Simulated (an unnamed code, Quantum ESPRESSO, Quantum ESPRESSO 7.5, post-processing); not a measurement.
**Thickness dependence of 1T-CdI2**

Aim: screening, gap and ionisation potential of 1T-CdI2 against the number of layers.

Calculated with Quantum ESPRESSO 7.5; plane-wave DFT, PBE, GBRV ultrasoft pseudopotentials (geometry by the unnamed code with PAW datasets; geometry under PBE and PBE-D3(BJ)).

Most raw output is cut from this account.

### Step 1. Starting point

The cell holds 3 atoms: 2 I and 1 Cd. Cell: a = 4.330 Å, b = 4.330 Å, c = 19.423 Å, α = 90.0°, β = 90.0°, γ = 120.0°. It derives from CdI2. Vacuum lies along c.

### Step 2. Geometry from the unnamed code, 1 layer

A relaxation in the unnamed code fixes the structure of this slab for the runs on it.

File input.yaml:

```yaml
crystal:
  lattice:
    - [4.33, 0.0, 0.0]
    - [-2.165, 3.7498899984, 0.0]
    - [0.0, 0.0, 19.4229326583]
  atoms:
    - { symbol: I, position: [0.6666666667, 0.3333333333, 0.4376270128] }
    - { symbol: Cd, position: [0.0, 0.0, 0.5] }
    - { symbol: I, position: [0.3333333333, 0.6666666667, 0.5623729872] }
kpoints:
  mp_grid: { grid: [6, 6, 1] }
hamiltonian:
  xc: pbe
scf:
  occupations: { method: fermi_dirac, width: 0.05 }
  convergence: { dr2_threshold: 1.0e-08 }
efield:
  axis: 3
  dipole_correction: true
  ramp_position: 0.97
  ramp_width: 0.04
relax:
  f_tol: 0.01
  cell: { fix: [c, alpha, beta] }
output:
  write_potential: true
  write_density: true
  volumetric_format: npy
```

The run is started by

```bash
dft run input.yaml --threads 4 --pin off --max-ram 8192MiB --backend cpu --events-out ev --progress --plain --runs-dir out
```

Wall time 18 s (4 threads of Intel Xeon 6975P-C (Granite Rapids), shared host); peak memory 0.7 GiB; 33 s of CPU time.

Step by step:

```csv
step,energy less that of the first step (eV),largest force component (eV/Å),pressure (GPa),volume (Å³)
1,0.0000,3.2733,4.33,315.37
2,-1.0601,1.6102,1.87,321.90
3,-1.4541,0.4893,0.52,319.57
4,-1.4901,0.2441,-0.29,314.85
5,-1.5040,0.0196,-0.04,316.19
6,-1.5041,0.0002,-0.01,315.83
7*,-1.5041,0.0002,-0.01,315.83
```

Relaxation steps marked * repeat the geometry before them on a plane-wave basis chosen anew for their cell, so energy and pressure can jump there.

```csv
cell as run,before,after,change
a (Å),4.330,4.333,+0.1 %
b (Å),4.330,4.333,+0.1 %
```

The atoms that moved most (Å, along periodic axes as changes of fractional coordinates times the final cell, across vacuum about the mean position):

```csv
atom,dx,dy,dz,length
I1,0.000,0.000,-0.506,0.506
I3,0.000,0.000,0.506,0.506
```

Final coordinates:

```cif
data_structure
_symmetry_space_group_name_H-M 'P 1'
_symmetry_Int_Tables_number 1
_cell_length_a 4.3332
_cell_length_b 4.3332
_cell_length_c 19.4229
_cell_angle_alpha 90.000
_cell_angle_beta 90.000
_cell_angle_gamma 120.000
_cell_volume 315.83
loop_
_atom_site_label
_atom_site_type_symbol
_atom_site_fract_x
_atom_site_fract_y
_atom_site_fract_z
_atom_site_occupancy
I1 I 0.66667 0.33333 0.41160 1
Cd2 Cd 0.00000 0.00000 0.50000 1
I3 I 0.33333 0.66667 0.58840 1
```

Read from the output:

```
free energy                                                      : -23282.0386 eV
Fermi energy                                                     : -0.9131 eV
gap by band count                                                : 2.503 eV
symmetry operations                                              : 6
dipole along the normal                                          : 1.21e-5 e·Å
vacuum level at the upper face over a Fermi level inside the gap : 5.151 eV
vacuum level at the lower face over a Fermi level inside the gap : 5.151 eV
```

### Step 3. SCF with pw.x, 1 layer: no field

The zero-field run is the reference. tefield and dipfield are on already, so that all runs share k-points and boundary.

Level of this step: plane-wave DFT, PBE, GBRV ultrasoft pseudopotentials (Quantum ESPRESSO 7.5).

File n1.f0.in:

```
&control
  prefix = 'n1.f0'
  outdir = './out'
  pseudo_dir = './pseudo'
  calculation = 'scf'
  tprnfor = .true.
  tefield = .true.
  dipfield = .true.
/
&system
  ibrav = 0
  nat = 3
  ntyp = 2
  ecutwfc = 40
  ecutrho = 200
  occupations = 'smearing'
  smearing = 'fd'
  degauss = 0.004
  edir = 3
  emaxpos = 0.97
  eopreg = 0.04
  eamp = 0.0
  nbnd = 17
/
&electrons
  conv_thr = 1e-09
  mixing_beta = 0.4
  electron_maxstep = 120
  mixing_mode = 'plain'
/
ATOMIC_SPECIES
  I   126.9045  i_pbe_v1.uspp.F.UPF
  Cd  112.4140  cd_pbe_v1.uspp.F.UPF
CELL_PARAMETERS angstrom
  4.33318545168958 0.00000000000000 -0.00000000000000
  -2.16659272584479 3.75264868047232 0.00000000000000
  -0.00000000000000 0.00000000000000 19.42293265830000
ATOMIC_POSITIONS crystal
  I   0.666666666667 0.333333333333 0.411595350187
  Cd  0.000000000000 -0.000000000000 0.500000198857
  I   0.333333333333 0.666666666667 0.588404450956
K_POINTS automatic
  6 6 1 0 0 0
```

The run is started by

```bash
OMP_NUM_THREADS=1 mpirun -n 4 pw.x -nk 2 -in n1.f0.in > n1.f0.out
```

Read from the output:

* free energy: -3349.1091 eV
* Fermi energy: -1.644 eV
* dipole along the normal: 0 e·Å
* valence top, on the run's zero: -2.917 eV
* conduction bottom, on the run's zero: -0.4287 eV
* gap by band count: 2.488 eV

The run needed 10 iterations to bring the estimated error under 1e-09 Ry; the largest force on any atom, held or free, is 0.02 eV/Å.

### Step 4. Electrostatic potential, 1 layer

The vacuum level is read from the electrostatic potential (plot_num = 11), averaged over planes.

File n1.f0.pot.in:

```
&inputpp
  prefix = 'n1.f0'
  outdir = './out'
  filplot = 'n1.f0.pot.dat'
  plot_num = 11
/
```

The run is started by

```bash
OMP_NUM_THREADS=1 mpirun -n 4 pp.x -in n1.f0.pot.in > n1.f0.pot.out
```

Read from the output:

| Quantity | Value |
| --- | --- |
| slope of the potential above | 4.56e-5 eV/Å |
| upper vacuum line continued to the top atoms, over the valence top | 6.427 eV |
| slope of the potential below | -3.49e-5 eV/Å |
| lower vacuum line continued to the bottom atoms, over the valence top | 6.427 eV |
| vacuum level at the upper face over the valence top of the mesh | 6.427 eV |
| vacuum level at the lower face over the valence top of the mesh | 6.427 eV |

Electrostatic potential energy of an electron, with the sawtooth; zero at the highest filled level of the SCF mesh. Potential energy, planar mean against z:

```csv
z (Å),"potential energy, planar mean (eV)"
0.0,6.43
0.5,6.43
1.0,6.43
1.5,6.43
2.0,6.43
2.5,6.43
3.0,6.43
3.5,6.43
4.0,6.43
4.5,6.43
5.0,6.42
5.5,6.40
6.0,6.29
6.5,5.82
7.0,3.76
7.5,-3.83
8.0,-9.26
8.5,-4.93
9.0,-1.05
9.5,-3.13
10.0,-2.82
10.5,-1.03
11.0,-6.01
11.5,-9.03
12.0,-2.46
12.5,4.32
13.0,5.94
13.5,6.32
14.0,6.40
14.5,6.42
15.0,6.43
15.5,6.43
16.0,6.43
16.5,6.43
17.0,6.43
17.5,6.43
18.0,6.43
18.5,6.43
19.0,6.43
```

### Step 5. Self-consistent run, 1 layer: field 0.1 V/Å

eamp is the field in Hartree atomic units (1 a.u. = 51.42 V/Å). With dipfield on, it is the field in the vacuum beside an isolated sheet. The run starts from the density of the one before.

n1.f1.in, as its differences from the input of step 3:

```diff
@@ -1,3 +1,3 @@
 &control
-  prefix = 'n1.f0'
+  prefix = 'n1.f1'
   outdir = './out'
@@ -21,3 +21,3 @@
   eopreg = 0.04
-  eamp = 0.0
+  eamp = 0.00194469
   nbnd = 17
@@ -29,2 +29,3 @@
   mixing_mode = 'plain'
+  startingpot = 'file'
 /
```

The run is started by

```bash
cp -r out/n1.f0.save out/n1.f1.save
OMP_NUM_THREADS=1 mpirun -n 4 pw.x -nk 2 -in n1.f1.in > n1.f1.out
```

This step gave:

- free energy: -3349.1115 eV
- Fermi energy: -1.632 eV
- dipole along the normal: 0.04847 e·Å
- valence top, on the run's zero: -2.902 eV
- conduction bottom, on the run's zero: -0.4153 eV
- gap by band count: 2.487 eV

### Step 6. Electrostatic potential, 1 layer

File n1.f1.pot.in:

```
&inputpp
  prefix = 'n1.f1'
  outdir = './out'
  filplot = 'n1.f1.pot.dat'
  plot_num = 11
/
```

The run is started by

```bash
OMP_NUM_THREADS=1 mpirun -n 4 pp.x -in n1.f1.pot.in > n1.f1.pot.out
```

This step gave:

```
slope of the potential above                                          : 0.1000 eV/Å
upper vacuum line continued to the top atoms, over the valence top    : 6.329 eV
slope of the potential below                                          : 0.09996 eV/Å
lower vacuum line continued to the bottom atoms, over the valence top : 6.525 eV
```

The slope in the vacuum is 0.100 eV/Å for an applied 0.10 V/Å, as it should be.

### Step 7. Band structure, 1 layer: no field

A bands run reads the converged density and follows the path given under K_POINTS.

n1.f0.bands.in, as its differences from the input of step 5:

```diff
@@ -1,7 +1,6 @@
 &control
-  prefix = 'n1.f1'
+  prefix = 'n1.f0.bands'
   outdir = './out'
   pseudo_dir = './pseudo'
-  calculation = 'scf'
-  tprnfor = .true.
+  calculation = 'bands'
   tefield = .true.
@@ -21,3 +20,3 @@
   eopreg = 0.04
-  eamp = 0.00194469
+  eamp = 0.0
   nbnd = 17
@@ -25,7 +24,6 @@
 &electrons
-  conv_thr = 1e-09
+  conv_thr = 1e-07
   mixing_beta = 0.4
   electron_maxstep = 120
-  mixing_mode = 'plain'
-  startingpot = 'file'
+  mixing_mode = 'local-TF'
 /
@@ -42,3 +40,7 @@
   I   0.333333333333 0.666666666667 0.588404450956
-K_POINTS automatic
-  6 6 1 0 0 0
+K_POINTS crystal_b
+4
+  0.0000000000 0.0000000000 0.0000000000 12
+  0.5000000000 0.0000000000 0.0000000000 12
+  0.3333333333 0.3333333333 0.0000000000 12
+  0.0000000000 0.0000000000 0.0000000000 1
```

The run is started by

```bash
cp -r out/n1.f0.save out/n1.f0.bands.save
cp out/n1.f0.xml out/n1.f0.bands.xml
OMP_NUM_THREADS=1 mpirun -n 4 pw.x -nk 4 -in n1.f0.bands.in > n1.f0.bands.out
```

Read from the output:

```
dipole along the normal              : 0 e·Å
valence top, on the run's zero       : -2.906 eV
conduction bottom, on the run's zero : -0.4288 eV
gap by band count                    : 2.478 eV
```

Band numbers count within the set of bands kept for display. Electronic bands along the path, in eV, zero at the highest filled level of the SCF mesh; v1 is the highest filled band, c1 the lowest empty one:

```csv
point,v4,v3,v2,v1,c1,c2,c3,c4
Γ,-0.26,-0.26,0.00,0.00,2.77,4.52,5.75,5.93
halfway,-1.04,-0.82,-0.48,-0.04,3.17,5.18,6.22,6.33
M,-1.33,-1.24,-0.36,-0.16,2.49,5.17,6.43,6.48
halfway,-1.71,-1.41,-0.47,-0.34,2.88,5.87,6.39,6.73
K,-2.12,-1.81,-0.48,-0.48,3.11,6.23,6.23,7.58
halfway,-1.53,-0.76,-0.48,-0.27,3.28,5.83,5.86,6.44
Γ,-0.26,-0.26,0.00,0.00,2.77,4.52,5.75,5.93
```

Along this path the valence top lies near Γ and the conduction bottom at M.

### Step 8. Polarisability from the dipole between 0 and 0.1 V/A, 1 layer

Numbers from this step:

| Quantity | Value |
| --- | --- |
| change of slope in the vacuum | 0.09999 eV/Å |
| polarisability a cell | 6.980 Å³ |
| sheet polarisability 4πα/A | 5.394 Å |

Change of the potential energy, second field less first against z:

```csv
z (Å),"change of the potential energy, second field less first (eV)"
0.0,-0.350
0.5,-0.651
1.0,-0.601
1.5,-0.551
2.0,-0.501
2.5,-0.451
3.0,-0.401
3.5,-0.351
4.0,-0.301
4.5,-0.251
5.0,-0.202
5.5,-0.153
6.0,-0.107
6.5,-0.0677
7.0,-0.0401
7.5,-0.0261
8.0,-0.0194
8.5,-0.0162
9.0,-0.0124
9.5,-0.00447
10.0,0.00593
10.5,0.0131
11.0,0.0165
11.5,0.0201
12.0,0.0276
12.5,0.0437
13.0,0.0738
13.5,0.115
14.0,0.162
14.5,0.210
15.0,0.260
15.5,0.310
16.0,0.360
16.5,0.410
17.0,0.460
17.5,0.510
18.0,0.560
18.5,0.610
19.0,0.371
```

### Step 9. Geometry from the unnamed code, 2 layers

Level of this step: plane-wave DFT, PBE-D3(BJ), unnamed-code PAW (unnamed code).

System of this step: 1T-CdI2, 2 layers, AA stacking. The cell holds 6 atoms: 4 I and 2 Cd. Cell: a = 4.330 Å, b = 4.330 Å, c = 25.146 Å, α = 90.0°, β = 90.0°, γ = 120.0°. It derives from CdI2. Vacuum lies along c.

input.yaml, the sections that differ from step 2:

```yaml
crystal:
  lattice:
    - [4.33, 0.0, 0.0]
    - [-2.165, 3.7498899984, 0.0]
    - [0.0, 0.0, 25.1458653166]
  atoms:
    - { symbol: I, position: [0.6666666667, 0.3333333333, 0.3380277391] }
    - { symbol: Cd, position: [0.0, 0.0, 0.3862052949] }
    - { symbol: I, position: [0.3333333333, 0.6666666667, 0.4343828507] }
    - { symbol: I, position: [0.6666666667, 0.3333333333, 0.5656171493] }
    - { symbol: Cd, position: [0.0, 0.0, 0.6137947051] }
    - { symbol: I, position: [0.3333333333, 0.6666666667, 0.6619722609] }
hamiltonian:
  xc: pbe
  dispersion: d3bj
# kpoints, scf, efield, relax, output: as in step 2
```

The run is started by

```bash
dft run input.yaml --threads 4 --pin off --max-ram 8192MiB --backend cpu --events-out ev --progress --plain --runs-dir out
```

Run time: 23 s. Hardware: 4 threads; peak memory 0.97 GiB; 88 s of CPU time.

Step by step:

```csv
step,energy less that of the first step (eV),largest force component (eV/Å),pressure (GPa),volume (Å³)
1,0.0000,3.1910,6.14,408.29
2,-2.0080,1.4327,2.27,420.88
3,-2.5138,0.6142,0.86,420.12
4,-2.6785,0.2314,0.23,415.68
5,-2.7717,0.0869,-0.03,407.48
6,-2.8221,0.0592,-0.07,397.70
7,-2.8304,0.0292,0.04,393.22
8,-2.8311,0.0017,0.00,392.36
9*,-2.8295,0.0017,0.00,392.36
```

Relaxation steps marked * repeat the geometry before them on a plane-wave basis chosen anew for their cell, so energy and pressure can jump there.

```csv
cell as run,before,after,change
a (Å),4.330,4.245,-2.0 %
b (Å),4.330,4.245,-2.0 %
```

The atoms that moved most (Å, along periodic axes as changes of fractional coordinates times the final cell, across vacuum about the mean position):

```csv
atom,dx,dy,dz,length
I6,0.000,0.000,1.076,1.076
I1,0.000,0.000,-1.076,1.076
Cd2,0.000,0.000,-0.552,0.552
Cd5,0.000,0.000,0.552,0.552
I4,0.000,0.000,0.033,0.033
I3,0.000,0.000,-0.033,0.033
```

Final coordinates:

```cif
data_structure
_symmetry_space_group_name_H-M 'P 1'
_symmetry_Int_Tables_number 1
_cell_length_a 4.2446
_cell_length_b 4.2446
_cell_length_c 25.1459
_cell_angle_alpha 90.000
_cell_angle_beta 90.000
_cell_angle_gamma 120.000
_cell_volume 392.36
loop_
_atom_site_label
_atom_site_type_symbol
_atom_site_fract_x
_atom_site_fract_y
_atom_site_fract_z
_atom_site_occupancy
I1 I 0.66667 0.33333 0.29523 1
Cd2 Cd 0.00000 0.00000 0.36426 1
I3 I 0.33333 0.66667 0.43305 1
I4 I 0.66667 0.33333 0.56695 1
Cd5 Cd 0.00000 0.00000 0.63574 1
I6 I 0.33333 0.66667 0.70477 1
```

This step gave:

```
free energy                                                      : -46565.7537 eV
Fermi energy                                                     : 1.755 eV
gap by band count                                                : 2.372 eV
dipole along the normal                                          : 1.18e-5 e·Å
vacuum level at the upper face over a Fermi level inside the gap : 5.053 eV
vacuum level at the lower face over a Fermi level inside the gap : 5.053 eV
```

### Step 10. SCF with pw.x, 2 layers: no field

Level of this step: plane-wave DFT, PBE, GBRV ultrasoft pseudopotentials (Quantum ESPRESSO 7.5).

File n2.f0.in:

```
&control
  prefix = 'n2.f0'
  outdir = './out'
  pseudo_dir = './pseudo'
  calculation = 'scf'
  tprnfor = .true.
  tefield = .true.
  dipfield = .true.
/
&system
  ibrav = 0
  nat = 6
  ntyp = 2
  ecutwfc = 40
  ecutrho = 200
  occupations = 'smearing'
  smearing = 'fd'
  degauss = 0.004
  edir = 3
  emaxpos = 0.97
  eopreg = 0.04
  eamp = 0.0
  nbnd = 30
/
&electrons
  conv_thr = 1e-09
  mixing_beta = 0.4
  electron_maxstep = 120
  mixing_mode = 'plain'
/
ATOMIC_SPECIES
  I   126.9045  i_pbe_v1.uspp.F.UPF
  Cd  112.4140  cd_pbe_v1.uspp.F.UPF
CELL_PARAMETERS angstrom
  4.24464951481575 0.00000000000000 -0.00000000000000
  -2.12232475740787 3.67597430999173 0.00000000000000
  -0.00000000000000 0.00000000000000 25.14586531660000
ATOMIC_POSITIONS crystal
  I   0.666666666667 0.333333333333 0.295227564926
  Cd  -0.000000000000 -0.000000000000 0.364260594826
  I   0.333333333333 0.666666666667 0.433053951736
  I   0.666666666667 0.333333333333 0.566946063154
  Cd  0.000000000000 -0.000000000000 0.635739374120
  I   0.333333333333 0.666666666667 0.704772451239
K_POINTS automatic
  6 6 1 0 0 0
```

The run is started by

```bash
OMP_NUM_THREADS=1 mpirun -n 4 pw.x -nk 2 -in n2.f0.in > n2.f0.out
```

This step gave:

| Item | Value |
| --- | --- |
| free energy | -6698.1481 eV |
| Fermi energy | 0.5791 eV |
| dipole along the normal | -2.08e-5 e·Å |
| valence top, on the run's zero | -0.6245 eV |
| conduction bottom, on the run's zero | 1.729 eV |
| gap by band count | 2.354 eV |

### Step 11. Potential by pp.x, 2 layers

File n2.f0.pot.in:

```
&inputpp
  prefix = 'n2.f0'
  outdir = './out'
  filplot = 'n2.f0.pot.dat'
  plot_num = 11
/
```

The run is started by

```bash
OMP_NUM_THREADS=1 mpirun -n 4 pp.x -in n2.f0.pot.in > n2.f0.pot.out
```

Read from the output:

```
slope of the potential above                                          : 8.98e-5 eV/Å
upper vacuum line continued to the top atoms, over the valence top    : 6.262 eV
slope of the potential below                                          : -6.18e-5 eV/Å
lower vacuum line continued to the bottom atoms, over the valence top : 6.262 eV
vacuum level at the upper face over the valence top of the mesh       : 6.263 eV
vacuum level at the lower face over the valence top of the mesh       : 6.263 eV
```

### Step 12. Ground state, 2 layers: field 0.1 V/Å

n2.f1.in, as its differences from the input of step 10:

```diff
@@ -1,3 +1,3 @@
 &control
-  prefix = 'n2.f0'
+  prefix = 'n2.f1'
   outdir = './out'
@@ -21,3 +21,3 @@
   eopreg = 0.04
-  eamp = 0.0
+  eamp = 0.00194469
   nbnd = 30
@@ -29,2 +29,3 @@
   mixing_mode = 'plain'
+  startingpot = 'file'
 /
```

The run is started by

```bash
cp -r out/n2.f0.save out/n2.f1.save
OMP_NUM_THREADS=1 mpirun -n 4 pw.x -nk 2 -in n2.f1.in > n2.f1.out
```

This step gave:

| Property | Result |
| --- | --- |
| free energy | -6698.1528 eV |
| Fermi energy | 0.6029 eV |
| dipole along the normal | 0.09406 e·Å |
| valence top, on the run's zero | -0.5660 eV |
| conduction bottom, on the run's zero | 1.718 eV |
| gap by band count | 2.284 eV |

### Step 13. Electrostatic potential, 2 layers

File n2.f1.pot.in:

```
&inputpp
  prefix = 'n2.f1'
  outdir = './out'
  filplot = 'n2.f1.pot.dat'
  plot_num = 11
/
```

The run is started by

```bash
OMP_NUM_THREADS=1 mpirun -n 4 pp.x -in n2.f1.pot.in > n2.f1.pot.out
```

This step gave:

* slope of the potential above: 0.1001 eV/Å
* upper vacuum line continued to the top atoms, over the valence top: 6.188 eV
* slope of the potential below: 0.09993 eV/Å
* lower vacuum line continued to the bottom atoms, over the valence top: 6.249 eV

The slope in the vacuum is 0.100 eV/Å for an applied 0.10 V/Å, as it should be.

### Step 14. Bands along a path, 2 layers: no field

n2.f0.bands.in, as its differences from the input of step 12:

```diff
@@ -1,7 +1,6 @@
 &control
-  prefix = 'n2.f1'
+  prefix = 'n2.f0.bands'
   outdir = './out'
   pseudo_dir = './pseudo'
-  calculation = 'scf'
-  tprnfor = .true.
+  calculation = 'bands'
   tefield = .true.
@@ -21,3 +20,3 @@
   eopreg = 0.04
-  eamp = 0.00194469
+  eamp = 0.0
   nbnd = 30
@@ -25,7 +24,6 @@
 &electrons
-  conv_thr = 1e-09
+  conv_thr = 1e-07
   mixing_beta = 0.4
   electron_maxstep = 120
-  mixing_mode = 'plain'
-  startingpot = 'file'
+  mixing_mode = 'local-TF'
 /
@@ -45,3 +43,7 @@
   I   0.333333333333 0.666666666667 0.704772451239
-K_POINTS automatic
-  6 6 1 0 0 0
+K_POINTS crystal_b
+4
+  0.0000000000 0.0000000000 0.0000000000 12
+  0.5000000000 0.0000000000 0.0000000000 12
+  0.3333333333 0.3333333333 0.0000000000 12
+  0.0000000000 0.0000000000 0.0000000000 1
```

The run is started by

```bash
cp -r out/n2.f0.save out/n2.f0.bands.save
cp out/n2.f0.xml out/n2.f0.bands.xml
OMP_NUM_THREADS=1 mpirun -n 4 pw.x -nk 4 -in n2.f0.bands.in > n2.f0.bands.out
```

Numbers from this step:

| Item | Value |
| --- | --- |
| dipole along the normal | -2.08e-5 e·Å |
| valence top, on the run's zero | -0.6168 eV |
| conduction bottom, on the run's zero | 1.729 eV |
| gap by band count | 2.346 eV |

Band numbers count within the set of bands kept for display. Electronic bands along the path, in eV, zero at the highest filled level of the SCF mesh; v1 is the highest filled band, c1 the lowest empty one:

```csv
point,v4,v3,v2,v1,c1,c2,c3,c4
Γ,-0.07,-0.07,0.00,0.00,2.65,3.24,4.51,4.52
halfway,-0.83,-0.31,-0.19,-0.05,3.05,3.34,5.07,5.31
M,-0.60,-0.47,-0.35,-0.17,2.35,2.52,5.00,5.04
halfway,-0.74,-0.71,-0.47,-0.35,2.78,2.88,5.50,5.84
K,-0.87,-0.87,-0.44,-0.44,2.81,3.23,5.75,5.75
halfway,-0.65,-0.58,-0.46,-0.17,3.28,3.32,5.72,5.73
Γ,-0.07,-0.07,0.00,0.00,2.65,3.24,4.51,4.52
```

Along this path the valence top lies near Γ and the conduction bottom at M.

### Step 15. Polarisability from the dipole between 0 and 0.1 V/A, 2 layers

This step gave:

| Property | Result |
| --- | --- |
| polarisability a cell | 13.55 Å³ |
| sheet polarisability 4πα/A | 10.91 Å |

Table of change of the potential energy, second field less first by z:

```csv
z (Å),"change of the potential energy, second field less first (eV)"
0,-0.355
1,-0.611
2,-0.511
3,-0.411
4,-0.311
5,-0.214
6,-0.131
7,-0.0935
8,-0.0853
9,-0.0732
10,-0.0566
11,-0.0503
12,-0.0281
13,0.0217
14,0.0483
15,0.0549
16,0.0697
17,0.0841
18,0.0912
19,0.122
20,0.201
21,0.298
22,0.398
23,0.498
24,0.598
25,-0.163
```

(Part 1 of 2 ends here.)

[Logs are printed without paths, hosts, clocks, repeated set-up lines and the standing remarks that a program may print on its own settings, such as how far it seeks lower states.]

[Hosts, paths, dates, database ids (printed as entryN), source tags and the programs' standing remarks are cut or masked in the printed files.]

[Maps of the electrostatic potential energy from the unnamed code leave out the sawtooth potential of an applied field or a dipole correction, so their vacuum need not be flat; planar profiles and work functions include it.]
